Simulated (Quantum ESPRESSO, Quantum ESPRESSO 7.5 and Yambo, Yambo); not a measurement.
**SnSe2 (1T monolayer): bands and cutoff in G0W0 with Yambo**

Wanted: a converged G0W0 gap of SnSe2 (1T monolayer), or an estimate of the limit.

Program: Quantum ESPRESSO 7.5 and Yambo 5.3.0. Level of theory: PBE and many-body steps on it, plane waves. Results are calculated unless marked as measured.

Report form: the programs' logs are mostly left out.

## Step 1: The structure

The cell holds 3 atoms: 1 Sn and 2 Se. Cell: a = 3.872 Å, b = 3.872 Å, c = 15.000 Å, α = 90.0°, β = 90.0°, γ = 120.0°. Vacuum lies along c.

The structure was relaxed with PBE. The runs that relaxed it are not among those shown.

## Step 2: Empty states on the mesh, 6×6×1 mesh, 293 bands

This step: Quantum ESPRESSO 7.5; DFT, PBE, plane waves, norm-conserving pseudopotentials.

The sums over transitions need many empty states on a uniform mesh; this step solves for them.

pw.in reads:

```
&control
  calculation = 'nscf'
  prefix = 'x'
  outdir = 'o'
  pseudo_dir = 'pseudo'
/
&system
  ibrav = 0
  nat = 3
  ntyp = 2
  ecutwfc = 104.0
  nbnd = 293
  force_symmorphic = .true.
/
&electrons
  conv_thr = 1e-9
  electron_maxstep = 80
  diago_full_acc = .true.
  diago_thr_init = 5e-6
/
ATOMIC_SPECIES
  Sn 118.71 Sn.upf
  Se 78.971 Se.upf
CELL_PARAMETERS angstrom
  3.8716529879 0.0000000000 0.0000000000
  -1.9358264940 3.3529498421 0.0000000000
  0.0000000000 0.0000000000 15.0000000000
ATOMIC_POSITIONS crystal
  Sn 0.0000000000 0.0000000000 0.5000000000
  Se 0.3333333333 0.6666666667 0.6064274056
  Se 0.6666666667 0.3333333333 0.3935725944
K_POINTS automatic
  6 6 1 0 0 0
```

Run with:

```sh
OMP_NUM_THREADS=1 mpirun -n 8 pw.x -nk 4 -in pw.in > pw.out
```

Elapsed: 1.7 min, on 8 MPI ranks of Arm Neoverse V1, shared host; peak memory 2.8 GiB; 14 min of CPU time.

This step gave:

```yaml
gap: 0.7911 eV
k_of_the_valence_top: 0, 0.1667, 0
k_of_the_conduction_bottom: 0, -0.5, 0
least_direct_gap: 1.097 eV
k_points_computed: 7
lowest_point_of_the_top_converged_band_above_the_valence_top: 67.5063 eV
```

On this mesh the gap is 0.791 eV.

The density comes from a self-consistent run that is not shown.

## Step 3: Conversion and set-up

This step: Yambo 5.3.0; conversion and set-up on PBE, plane waves, norm-conserving pseudopotentials.

The states are converted to the many-body program's format and the q mesh is built.

Run with:

```sh
(cd o/x.save; p2y > p2y.log; mv SAVE ../..); yambo > setup.log
```

## Step 4: 88 bands, 81.6 eV

G0W0 replaces the xc potential by the self-energy, built once from these orbitals. Only a window of levels is corrected, while the sums run over the empty bands that the input names.

This step: G0W0 on PBE, plane waves, norm-conserving pseudopotentials.

gw1.in reads:

```
HF_and_locXC
gw0
dyson
ppa
em1d
rim_cut
rim_w
RandQpts= 3000000
RandGvec= 100 RL
CUTGeo= "slab z"
RandGvecW= 9 RL
EXXRLvcs= 104 Ry
VXCRLvcs= 416 Ry
Chimod= "HARTREE"
% BndsRnXp
 1 | 88 |
%
NGsBlkXp= 6 Ry
% LongDrXp
 1 | 1 | 0 |
%
% GbndRnge
 1 | 88 |
%
DysSolver= "n"
ExtendOut
PPAPntXp= 27.21138 eV
% QPkrange
 2 | 2 | 34 | 37 |
 4 | 4 | 34 | 37 |
 1 | 1 | 34 | 37 |
%
```

Run with:

```sh
OMP_NUM_THREADS=1 mpirun -n 8 yambo -F gw1.in -J gw1 -C gw1 > gw1.log
```

This step gave:

| Item | Value |
| --- | --- |
| G0W0 gap on the points computed | 1.882 eV |
| starting gap on the mesh | 0.7911 eV |
| k of the valence top | 0, 0.1667, 0 |
| k of the conduction bottom | 0, -0.5, 0 |
| least direct G0W0 gap on the computed points | 2.261 eV |
| Z at the valence top | 0.7485 |
| Z at the conduction bottom | 0.7645 |

The gap on the mesh goes from 0.79 eV to 1.88 eV, a correction of +1.09 eV.

## Step 5: 155 bands, 108.8 eV

gw2.in, as its differences from gw1.in of step 4:

```diff
@@ -15,5 +15,5 @@
 % BndsRnXp
- 1 | 88 |
+ 1 | 155 |
 %
-NGsBlkXp= 6 Ry
+NGsBlkXp= 8 Ry
 % LongDrXp
@@ -22,3 +22,3 @@
 % GbndRnge
- 1 | 88 |
+ 1 | 155 |
 %
```

Run with:

```sh
OMP_NUM_THREADS=1 mpirun -n 8 yambo -F gw2.in -J gw2 -C gw2 > gw2.log
```

This step gave:

- G0W0 gap on the points computed: 1.859 eV
- starting gap on the mesh: 0.7911 eV
- k of the valence top: 0, 0.1667, 0
- k of the conduction bottom: 0, -0.5, 0
- least direct G0W0 gap on the computed points: 2.225 eV
- Z at the valence top: 0.7470
- Z at the conduction bottom: 0.7633

Against G0W0 in Yambo (6×6×1 mesh, 88 bands, screening to 81.6 eV, Godby-Needs plasmon pole), the gap moves by −0.023 eV.

## Step 6: 293 bands, 136.1 eV

gw3.in, as its differences from gw2.in of step 5:

```diff
@@ -15,5 +15,5 @@
 % BndsRnXp
- 1 | 155 |
+ 1 | 293 |
 %
-NGsBlkXp= 8 Ry
+NGsBlkXp= 10 Ry
 % LongDrXp
@@ -22,3 +22,3 @@
 % GbndRnge
- 1 | 155 |
+ 1 | 293 |
 %
```

Run with:

```sh
OMP_NUM_THREADS=1 mpirun -n 8 yambo -F gw3.in -J gw3 -C gw3 > gw3.log
```

Numbers from this step:

* G0W0 gap on the points computed: 1.866 eV
* starting gap on the mesh: 0.7911 eV
* k of the valence top: 0, 0.1667, 0
* k of the conduction bottom: 0, -0.5, 0
* least direct G0W0 gap on the computed points: 2.222 eV

Against G0W0 in Yambo (6×6×1 mesh, 155 bands, screening to 108.8 eV, Godby-Needs plasmon pole), the gap moves by +0.007 eV.

## Step 7: Side by side

| run | mesh | bands | screening cutoff (eV) | DFT gap (eV) | gap on the mesh (eV) | direct (eV) |
| --- | --- | --- | --- | --- | --- | --- |
| 88 bands, 81.6 eV | 6×6×1 | 88 | 81.6 | 0.791 | 1.882 | 2.261 |
| 155 bands, 108.8 eV | 6×6×1 | 155 | 108.8 | 0.791 | 1.859 | 2.225 |
| 293 bands, 136.1 eV | 6×6×1 | 293 | 136.1 | 0.791 | 1.866 | 2.222 |

## Step 8: Summary of results

| Quantity | Value |
| --- | --- |
| 88 bands, 81.6 eV | 1.882 eV |
| 155 bands, 108.8 eV | 1.859 eV |
| 293 bands, 136.1 eV | 1.866 eV |
| known limits | not at the basis limit; no spin-orbit coupling |

**Reading.** From the first rung to the last the gap moves by −0.02 eV. The gap turns back along the series, so no limit is drawn from it. In the G0W0 runs levels were corrected at 3 k points alone, so a gap called «on the mesh» is the least over those, and an edge elsewhere would be missed. The many-body steps are scalar-relativistic: spin-orbit coupling is not in them.

[Paths, hosts, dates, memory and timing lines, banners, echoed tables and standing remarks are left out of the program output.]

[Logs are printed without paths, hosts, clocks, repeated set-up lines and the standing remarks that a program may print on its own settings, such as how far it seeks lower states.]

[Runs of the session that timed out or met a known fault of the program may be left out.]

[Hosts, paths, dates, database ids (printed as entryN), source tags and the programs' standing remarks are cut or masked in the printed files.]
